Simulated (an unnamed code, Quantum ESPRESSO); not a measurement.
# Na(110), 5 layers, one monolayer of P on longbridge sites: vacuum level and surface dipole, part 2 of 6

Aim: the work function of each face of Na(110), 5 layers, one monolayer of P on longbridge sites, and how it moves with functional, pseudopotentials and boundary condition.

Quantum ESPRESSO 7.5; plane-wave DFT, PBE, GBRV ultrasoft pseudopotentials; geometry and cross-check by the unnamed code with PAW datasets.

So far. Step 2 (Geometry from the unnamed code):  Held were the atoms numbered 1, 2 and 3; the forces quoted are those on the free ones.

### Step 3. SCF with pw.x

The two faces differ, so the slab has a dipole. tefield with eamp = 0 and dipfield cancel the false field of the periodic images; the ramp (emaxpos, eopreg) must lie in the vacuum. pw.x drops all symmetry for this, which costs k-points.

Level of this step: plane-wave DFT, PBE, GBRV ultrasoft pseudopotentials (Quantum ESPRESSO 7.5).

The input, scf.in:

```
&control
  prefix = 'scf'
  outdir = './out'
  pseudo_dir = './pseudo'
  calculation = 'scf'
  tprnfor = .true.
  tefield = .true.
  dipfield = .true.
/
&system
  ibrav = 0
  nat = 6
  ntyp = 2
  ecutwfc = 40
  ecutrho = 200
  occupations = 'smearing'
  smearing = 'mv'
  degauss = 0.02
  edir = 3
  emaxpos = 0.97
  eopreg = 0.04
  eamp = 0.0
/
&electrons
  conv_thr = 1e-07
  mixing_beta = 0.4
  electron_maxstep = 120
  mixing_mode = 'local-TF'
/
ATOMIC_SPECIES
  Na  22.9898  na_pbe_v1.5.uspp.F.UPF
  P   30.9738  p_pbe_v1.5.uspp.F.UPF
CELL_PARAMETERS angstrom
  2.99106168440000 -2.11500000000000 0.00000000000000
  2.99106168440000 2.11500000000000 0.00000000000000
  0.00000000000000 0.00000000000000 30.96424673770000
ATOMIC_POSITIONS crystal
  Na  0.000000000000 0.000000000000 0.268051087100
  Na  0.500000000000 0.500000000000 0.364648356500
  Na  0.000000000000 0.000000000000 0.461245626000
  Na  0.500000000000 0.500000000000 0.555540852854
  Na  0.000000000000 0.000000000000 0.648452805205
  P   0.500000000000 0.500000000000 0.702159346211
K_POINTS automatic
  8 8 1 0 0 0
```

Started as:

```console
OMP_NUM_THREADS=1 mpirun -n 4 pw.x -nk 4 -in scf.in > scf.out
```

What it wrote:

```text
Program PWSCF v.7.5 starts
[citation notice left out]

     Parallel version (MPI & OpenMP), running on       4 processor cores
     Number of MPI processes:                 4
     Threads/MPI process:                     1

     MPI processes distributed on     1 nodes
[...]
Current dimensions of program PWSCF are:
     Max number of different atomic species (ntypx) = 10
     Max number of k-points (npk) =  40000
     Max angular momentum in pseudopotentials (lmaxx) =  4
     Presently no symmetry can be used with electric field

     K-points division:     npool     =       4
     Subspace diagonalization in iterative solution of the eigenvalue problem:
     a serial algorithm will be used

     G-vector sticks info
     --------------------
     sticks:   dense  smooth     PW     G-vecs:    dense   smooth      PW
     Sum         713     571    173               126247    90165   15447

     Using Slab Decomposition

     bravais-lattice index     =            0
     lattice parameter (alat)  =       6.9226  a.u.
     unit-cell volume          =    2643.7651 (a.u.)^3
     number of atoms/cell      =            6
     number of atomic types    =            2
     number of electrons       =        50.00
     number of Kohn-Sham states=           30
     kinetic-energy cutoff     =      40.0000  Ry
     charge density cutoff     =     200.0000  Ry
     scf convergence threshold =      1.0E-07
     mixing beta               =       0.4000
     number of iterations used =            8  local-TF  mixing
     Exchange-correlation=  SLA  PW   PBX  PBC
                           (   1   4   3   4   0   0   0)

     celldm(1)=   6.922610  celldm(2)=   0.000000  celldm(3)=   0.000000
     celldm(4)=   0.000000  celldm(5)=   0.000000  celldm(6)=   0.000000

     crystal axes: (cart. coord. in units of alat)
               a(1) = (   0.816497  -0.577350   0.000000 )
               a(2) = (   0.816497   0.577350   0.000000 )
               a(3) = (   0.000000   0.000000   8.452584 )

     reciprocal axes: (cart. coord. in units 2 pi/alat)
               b(1) = (  0.612372 -0.866025  0.000000 )
               b(2) = (  0.612372  0.866025 -0.000000 )
               b(3) = ( -0.000000  0.000000  0.118307 )

     PseudoPot. # 1 for Na read from file:
     ./pseudo/na_pbe_v1.5.uspp.F.UPF
     Pseudo is Ultrasoft, Zval =  9.0
     Generated by new atomic code, or converted to UPF format
     Using radial grid of  819 points,  5 beta functions with:
                l(1) =   0
                l(2) =   0
                l(3) =   1
                l(4) =   1
                l(5) =   2
     Q(r) pseudized with  8 coefficients,  rinner =    1.250   1.250   1.250
                                                       1.250   1.250

     PseudoPot. # 2 for P  read from file:
     ./pseudo/p_pbe_v1.5.uspp.F.UPF
     Pseudo is Ultrasoft + core correction, Zval =  5.0
     Generated by new atomic code, or converted to UPF format
     Using radial grid of  903 points,  6 beta functions with:
                l(1) =   0
                l(2) =   0
                l(3) =   1
                l(4) =   1
                l(5) =   2
                l(6) =   2
     Q(r) pseudized with  8 coefficients,  rinner =    1.300   1.300   1.300
                                                       1.300   1.300

     atomic species   valence    mass     pseudopotential
     Na                9.00    22.98980     Na( 1.00)
     P                 5.00    30.97380     P ( 1.00)

     No symmetry found

   Cartesian axes

     site n.     atom                  positions (alat units)
         1        Na     tau(   1) = (   0.0000000   0.0000000   2.2657245  )
         2        Na     tau(   2) = (   0.8164966   0.0000000   3.0822210  )
         3        Na     tau(   3) = (   0.0000000   0.0000000   3.8987176  )
         4        Na     tau(   4) = (   0.8164966   0.0000000   4.6957560  )
         5        Na     tau(   5) = (   0.0000000   0.0000000   5.4811021  )
         6        P      tau(   6) = (   0.8164966   0.0000000   5.9350612  )

     number of k points=    34  Marzari-Vanderbilt smearing, width (Ry)=  0.0200
                       cart. coord. in units 2pi/alat
        k(    1) = (   0.0000000   0.0000000   0.0000000), wk =   0.0312500
        k(    2) = (   0.0765466   0.1082532   0.0000000), wk =   0.0625000
        k(    3) = (   0.1530931   0.2165064   0.0000000), wk =   0.0625000
        k(    4) = (   0.2296397   0.3247595   0.0000000), wk =   0.0625000
        k(    5) = (  -0.3061862  -0.4330127   0.0000000), wk =   0.0312500
        k(    6) = (   0.0765466  -0.1082532   0.0000000), wk =   0.0625000
        k(    7) = (   0.1530931   0.0000000   0.0000000), wk =   0.0625000
        k(    8) = (   0.2296397   0.1082532   0.0000000), wk =   0.0625000
        k(    9) = (   0.3061862   0.2165064   0.0000000), wk =   0.0625000
        k(   10) = (  -0.2296397  -0.5412659   0.0000000), wk =   0.0625000
[...]
k(   34) = (  -0.6123724   0.0000000   0.0000000), wk =   0.0312500

     Dense  grid:   126247 G-vectors     FFT dimensions: (  32,  32, 270)

     Smooth grid:    90165 G-vectors     FFT dimensions: (  27,  27, 240)

     Initial potential from superposition of free atoms

     starting charge      49.9684, renormalised to      50.0000

     negative rho (up, down):  6.671E-04 0.000E+00

     Adding external electric field

     Computed dipole along edir(3) :
        Dipole               -0.0426 Ry au,         -0.1083 Debye
        Dipole field         -0.0002 Ry au,

        Potential amp.        0.0228 Ry
        Total length         56.1734 bohr

     Starting wfcs are   29 randomized atomic wfcs +    1 random wfcs

     Self-consistent Calculation

     iteration #  1     ecut=    40.00 Ry     beta= 0.40
     Davidson diagonalization with overlap
     ethr =  1.00E-02,  avg # of iterations =  7.4

     negative rho (up, down):  1.688E-03 0.000E+00

     Adding external electric field

     Computed dipole along edir(3) :
        Dipole               -0.0948 Ry au,         -0.2409 Debye
        Dipole field         -0.0005 Ry au,

        Potential amp.        0.0506 Ry
        Total length         56.1734 bohr

[...]
Dipole               -0.4456 Ry au,         -1.1326 Debye
[...]
total energy              =    -492.08978852 Ry
     estimated scf accuracy    <       0.01431333 Ry

     iteration #  9     ecut=    40.00 Ry     beta= 0.40
[...]
Dipole               -0.4424 Ry au,         -1.1245 Debye
[...]
total energy              =    -492.09011822 Ry
     estimated scf accuracy    <       0.00460197 Ry

     iteration # 10     ecut=    40.00 Ry     beta= 0.40
[...]
negative rho (up, down):  2.092E-08 0.000E+00

[...]
Dipole               -0.4361 Ry au,         -1.1084 Debye
[...]
total energy              =    -492.09014125 Ry
     estimated scf accuracy    <       0.00012133 Ry

     iteration # 11     ecut=    40.00 Ry     beta= 0.40
[...]
negative rho (up, down):  2.066E-07 0.000E+00

[...]
Dipole               -0.4363 Ry au,         -1.1089 Debye
[...]
total energy              =    -492.09014787 Ry
     estimated scf accuracy    <       0.00054658 Ry

     iteration # 12     ecut=    40.00 Ry     beta= 0.40
[...]
negative rho (up, down):  3.802E-06 0.000E+00

[...]
Dipole               -0.4362 Ry au,         -1.1088 Debye
[...]
total energy              =    -492.09015632 Ry
     estimated scf accuracy    <       0.00001207 Ry

     iteration # 13     ecut=    40.00 Ry     beta= 0.40
[...]
negative rho (up, down):  7.497E-06 0.000E+00

[...]
Dipole               -0.4364 Ry au,         -1.1092 Debye
[...]
total energy              =    -492.09016010 Ry
     estimated scf accuracy    <       0.00001274 Ry

     iteration # 14     ecut=    40.00 Ry     beta= 0.40
[...]
negative rho (up, down):  6.130E-05 0.000E+00

[...]
Dipole               -0.4360 Ry au,         -1.1083 Debye
[...]
total energy              =    -492.09016326 Ry
     estimated scf accuracy    <       0.00000185 Ry

     iteration # 15     ecut=    40.00 Ry     beta= 0.40
[...]
negative rho (up, down):  8.360E-05 0.000E+00

[...]
Dipole               -0.4357 Ry au,         -1.1075 Debye
[...]
total energy              =    -492.09016340 Ry
     estimated scf accuracy    <       0.00000075 Ry

     iteration # 16     ecut=    40.00 Ry     beta= 0.40
[...]
negative rho (up, down):  1.004E-04 0.000E+00

[...]
Dipole               -0.4355 Ry au,         -1.1070 Debye
[...]
total energy              =    -492.09016339 Ry
     estimated scf accuracy    <       0.00000049 Ry

     iteration # 17     ecut=    40.00 Ry     beta= 0.40
[...]
negative rho (up, down):  9.406E-05 0.000E+00

[...]
Dipole               -0.4329 Ry au,         -1.1004 Debye
[...]
End of self-consistent calculation

          k = 0.0000 0.0000 0.0000 ( 11199 PWs)   bands (ev):

   -54.4647 -54.2966 -54.2630 -54.2397 -52.8012 -26.3952 -26.3692 -26.3680
   -26.2210 -26.2107 -26.2028 -26.1861 -26.1764 -26.1702 -26.1575 -26.1530
   -26.1467 -24.7601 -24.7110 -24.7096 -10.3713  -4.3244  -3.8619  -3.1556
    -2.4354  -1.4767  -0.4366  -0.0899   0.6600   0.9828

          k = 0.0765 0.1083 0.0000 ( 11228 PWs)   bands (ev):

   -54.4646 -54.2964 -54.2628 -54.2396 -52.8010 -26.3947 -26.3722 -26.3687
   -26.2205 -26.2128 -26.2045 -26.1856 -26.1786 -26.1718 -26.1573 -26.1548
   -26.1482 -24.7595 -24.7145 -24.7104 -10.2754  -4.1225  -3.6644  -2.9745
    -2.2716  -1.3071  -0.6030  -0.2486   0.4129   1.1725

          k = 0.1531 0.2165 0.0000 ( 11261 PWs)   bands (ev):

   -54.4643 -54.2961 -54.2625 -54.2393 -52.8007 -26.3938 -26.3806 -26.3689
   -26.2201 -26.2191 -26.2063 -26.1864 -26.1842 -26.1733 -26.1614 -26.1570
   -26.1497 -24.7580 -24.7243 -24.7110 -10.0224  -3.5226  -3.0847  -2.4727
    -1.8138  -1.7457  -0.7891   0.2335   0.2552   1.6759

          k = 0.2296 0.3248 0.0000 ( 11259 PWs)   bands (ev):

   -54.4640 -54.2958 -54.2622 -54.2390 -52.8003 -26.3928 -26.3890 -26.3692
   -26.2282 -26.2182 -26.2071 -26.1944 -26.1837 -26.1740 -26.1683 -26.1569
   -26.1501 -24.7564 -24.7342 -24.7116  -9.7301  -2.8862  -2.5189  -2.1181
    -1.7070  -1.0251  -0.0169   0.1358   0.6593   1.0803

          k =-0.3062-0.4330 0.0000 ( 11270 PWs)   bands (ev):

   -54.4638 -54.2957 -54.2621 -54.2388 -52.8002 -26.3925 -26.3924 -26.3693
   -26.2316 -26.2178 -26.2073 -26.1978 -26.1838 -26.1742 -26.1709 -26.1569
   -26.1501 -24.7558 -24.7383 -24.7119  -9.5933  -3.2476  -1.6067  -1.1693
    -1.1281  -0.7437  -0.6315   0.1019   0.2641   0.3171

          k = 0.0765-0.1083 0.0000 ( 11228 PWs)   bands (ev):

   -54.4646 -54.2964 -54.2628 -54.2396 -52.8010 -26.3947 -26.3722 -26.3687
   -26.2205 -26.2128 -26.2045 -26.1856 -26.1786 -26.1718 -26.1573 -26.1548
   -26.1482 -24.7595 -24.7145 -24.7104 -10.2754  -4.1225  -3.6644  -2.9745
    -2.2716  -1.3071  -0.6030  -0.2486   0.4129   1.1725

[...]
the Fermi energy is    -1.2034 ev

!    total energy              =    -492.09016330 Ry
     estimated scf accuracy    <       0.00000009 Ry
     smearing contrib. (-TS)   =       0.00020177 Ry
     internal energy E=F+TS    =    -492.09036507 Ry

     The total energy is F=E-TS. E is the sum of the following terms:
     one-electron contribution =   -2064.32011277 Ry
     hartree contribution      =    1030.99224688 Ry
     xc contribution           =     -77.22552061 Ry
     ewald contribution        =     618.46213052 Ry
     electric field correction =       0.00089092 Ry

     convergence has been achieved in  17 iterations

     negative rho (up, down):  9.406E-05 0.000E+00

     Forces acting on atoms (cartesian axes, Ry/au):

     atom    1 type  1   force =     0.00000002    0.00000005    0.00107499
     atom    2 type  1   force =     0.00000002   -0.00000002   -0.00029055
     atom    3 type  1   force =     0.00000001    0.00000001   -0.00064576
     atom    4 type  1   force =     0.00000004    0.00000001    0.00030985
     atom    5 type  1   force =    -0.00000002    0.00000014   -0.00034553
     atom    6 type  2   force =    -0.00000007   -0.00000018   -0.00010301

     Total force =     0.001372     Total SCF correction =     0.001099
     SCF correction compared to forces is large: reduce conv_thr to get better values

[...]
=------------------------------------------------------------------------------=
   JOB DONE.
=------------------------------------------------------------------------------=
[key lines of the parts left out:]
Dipole field         -0.0021 Ry au,
```

Read from the output:

* free energy: -6695.2278 eV
* Fermi energy: -1.203 eV
* dipole along the normal: -0.2291 e·Å

Routines nest. By routine:

```tsv
routine	calls
PWSCF	1
electrons	1
c_bands	17
cegterg	153
h_psi	623
fftw	24870
vloc_psi	623
sum_band	17
mix_rho	17
calbec	812
ffts	1965
add_vuspsi	623
h_psi:calbec	623
s_psi	623
```

The run needed 17 iterations to bring the estimated error under 1e-07 Ry; the largest force on any atom, held or free, is 0.03 eV/Å.

### Step 4. Electrostatic potential

The vacuum level is read from the electrostatic potential (plot_num = 11), averaged over planes.

The input, pot.in:

```
&inputpp
  prefix = 'scf'
  outdir = './out'
  filplot = 'pot.dat'
  plot_num = 11
/
```

Started as:

```console
OMP_NUM_THREADS=1 mpirun -n 4 pp.x -in pot.in > pot.out
```

What it wrote:

```text
[banner, memory and clock lines left out]
Program POST-PROC v.7.5 starts

          URL

     ./out/scf.save/

     IMPORTANT: XC functional enforced from input :
     Exchange-correlation= PBE
                           (   1   4   3   4   0   0   0)
     Any further DFT definition will be discarded
     Please, verify this is what you really want

     negative rho (up, down):  9.406E-05 0.000E+00

     Adding external electric field

     Computed dipole along edir(3) :
        Dipole               -0.4329 Ry au,         -1.1004 Debye
        Dipole field         -0.0021 Ry au,

        Potential amp.        0.2312 Ry
        Total length         56.1734 bohr

     Calling punch_plot, plot_num =  11

     Adding external electric field

     Computed dipole along edir(3) :
        Dipole               -0.4329 Ry au,         -1.1004 Debye
        Dipole field         -0.0021 Ry au,

        Potential amp.        0.2312 Ry
        Total length         56.1734 bohr

     Writing data to file  pot.dat
     Message from routine chdens:
     namelist plot not found or invalid, exiting
```

Numbers from this step:

- work function of the upper face: 6.125 eV
- slope of the potential above: 3.14e-5 eV/Å
- upper vacuum line continued to the top atoms, over the Fermi level: 6.125 eV
- work function of the lower face: 2.848 eV
- slope of the potential below: -0.001366 eV/Å
- lower vacuum line continued to the bottom atoms, over the Fermi level: 2.840 eV

The potential energy, planar mean oscillates, so the rows of the table below give means over windows of 2.98 Å about each position, cut where the curve ends. Its maxima inside the range that stand out by 2 % of the span (Å: eV): 8.3: 23.4, 9.7: 1.84, 11.2: 23.5, 12.7: 1.84, 14.3: 23.5, 15.7: 1.74, 17.2: 23.6, 20.1: 25.2, 27.5: 6.13. Its minima: 7.5: 0.308, 9.1: 0.574, 10.6: 0.590, 12.0: 0.579, 13.5: 0.583, 15.0: 0.592, 16.4: 0.547, 18.0: 0.282, 21.7: -7.57.

Electrostatic potential energy of an electron, with the sawtooth; zero at the Fermi level. The potential energy, planar mean by z; means over each step:

```tsv
z (Å)	potential energy, planar mean (eV)
1.49	2.89
4.47	2.81
7.45	7.37
10.43	7.21
13.41	7.21
16.39	7.18
19.37	7.75
22.35	0.354
25.33	6.12
28.31	6.13
```

Electrostatic potential energy in the ca plane at fractional y = 0.500, with atoms of Na and P within 0.2 Å of it. With pseudopotentials it is smooth inside the atoms' cores, unlike the true potential.

Ten even steps from '0' (-23 eV) to '9' (13 eV), each cell a mean:
```
77666667776666667777777777778888888888888888
77766667766656666777777666677888888888888888
67766677665576566777776422467788888888888888
67777777666999666777765000047788888888888888
67777777658999756777764000036788888888888888
67777777657999666777764000047788888888888888
67777777665797566777775200257788888888888888
77766677666555666777776655677888888888888888
77666667766666667777777777777888888888888888
77666667776666667777777777778888888888888888
```
Columns run along c (16.0 Å, from fractional 0.42 to 0.93 of the cell; values clipped at the 3rd and 97th percentile), rows up along a (3.7 Å). Atoms in or near the plane, at fractional coordinates: Na at (0.56, 0.50), P at (0.70, 0.50).

The vacuum is flat to 1.4 meV/Å, so its level is well defined. Inside the slab the curve depends on the local part of the pseudopotentials; only the vacuum level has a meaning of its own.

### Step 5. Macroscopic average

A running mean over one period damps the atomic wiggles and leaves the mean of this pseudopotential's potential.

The input, avg.in:

```
1
pot.dat
1.0
414
3
5.6522874054
```

Started as:

```console
OMP_NUM_THREADS=1 average.x < avg.in > avg.out
```

What it wrote:

```text
[banner, memory and clock lines left out]
Program AVERAGE v.7.5 starts

          URL

     Reading header from file  pot.dat
     Reading data from file  pot.dat
     Output written to file avg.dat

[...]
```

This step gave:

```
average.x's running mean inside the slab, on the run's own zero                  : 5.991 eV
mean potential by an exact Fourier window inside the slab, on the run's own zero : 5.991 eV
```

The potential energy (planar mean) oscillates, so the rows of the table below give means over windows of 2.99 Å about each position, cut where the curve ends. Its maxima inside the range that stand out by 2 % of the span (Å: eV): 8.3: 23.5, 9.8: 1.84, 11.3: 23.6, 12.8: 1.84, 14.3: 23.7, 15.8: 1.74, 17.2: 23.6, 20.1: 25.1, 30.0: 6.14. Its minima: 7.5: 0.224, 9.0: 0.610, 10.5: 0.533, 12.0: 0.579, 13.5: 0.572, 15.0: 0.542, 16.4: 0.594, 18.0: 0.327, 21.7: -7.60.

Electrostatic potential energy of an electron, with the sawtooth; zero at the Fermi level; window 2.9911 Å. Potential energy against z; means over each step:

```tsv
z (Å)	planar mean (eV)	running mean (eV)
1.50	2.89	3.12
4.49	2.80	2.74
7.48	7.37	5.84
10.46	7.19	7.18
13.46	7.19	7.19
16.45	7.14	7.27
19.44	7.71	7.20
22.43	0.506	2.53
25.42	6.12	6.06
28.41	6.13	6.01
```

Where the running mean is not flat inside, average.x's window, rounded to the grid, doesn't match the spacings there.

[end of part 2 of 6]

[Logs are printed without paths, hosts, clocks, repeated set-up lines and the standing remarks that a program may print on its own settings, such as how far it seeks lower states.]

[Hosts, paths, dates, database ids (printed as entryN), source tags and the programs' standing remarks are cut or masked in the printed files.]

[Maps of the electrostatic potential energy from the unnamed code leave out the sawtooth potential of an applied field or a dipole correction, so their vacuum need not be flat; planar profiles and work functions include it.]
